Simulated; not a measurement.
Computed results, one entry a study. Some values are withheld and marked by numbers in brackets.

**Amorphous Si: valence band and core levels**

The cell holds 36 atoms: 36 Si. Its edges and angles: a = 9.030 Å, b = 9.030 Å, c = 9.030 Å, α = 90.0°, β = 90.0°, γ = 90.0°. How the cell was made: glass; density 2.28 g/cm³; hottest run set to 2800 K; random start, relaxed, three short dynamics runs, relaxed.; then relaxed.

```
method                                                       : DFT, PBE, plane-wave PAW, default files, scalar-relativistic
program                                                      : unnamed code
settings of one run                                          : cutoff 420 eV, 2×2×2 k-mesh, Fermi-Dirac occupations, smearing width 0.03 eV, photon energies (21.2, 100, 150, 1486.7, 5950) eV, gaussian fwhm 0.15 eV, lorentzian fwhm at zero 0.2 eV, lorentzian slope 0.08 eV per eV, sample temperature 300 K, light linear, emission gaussian fwhm 0.8 eV, DOS method Gaussian, paw
cost                                                         : 7 runs, 14 min in all on 3 threads of Intel Xeon at 2.80GHz (Skylake/Cascade Lake), shared host (the runs of this entry)
notes                                                        : The dynamics last under a picosecond in a cell of a few dozen atoms, so the model holds more coordination defects than a real glass, and only a few sites got holes. The model has no clear gap, though such a glass is an insulator or semiconductor: dangling, strained and miscoordinated bonds left by the fast quench fill it, and the semilocal gap is too small to begin with.
strongest listed peak within 13 eV of the zero, at 1486.7 eV : 8.8 eV binding, mostly Si 3s
strongest listed peak within 13 eV of the zero, at 21.2 eV   : 1.8 eV binding, mostly Si 3p
spread of the Si level over the listed sites                 : [1]
```

Fill in the bracketed values.

[1] spread of the Si level over the listed sites (Si): 0.21 eV. Over the listed sites the core levels spread as follows: Si 0.21 eV.

[Logs are printed without paths, hosts, clocks, repeated set-up lines and the standing remarks that a program may print on its own settings, such as how far it seeks lower states.]

[Hosts, paths, dates, database ids (printed as entryN), source tags and the programs' standing remarks are cut or masked in the printed files.]

[Maps of the electrostatic potential energy from the program leave out the sawtooth potential of an applied field or a dipole correction, so their vacuum need not be flat; work functions include it.]
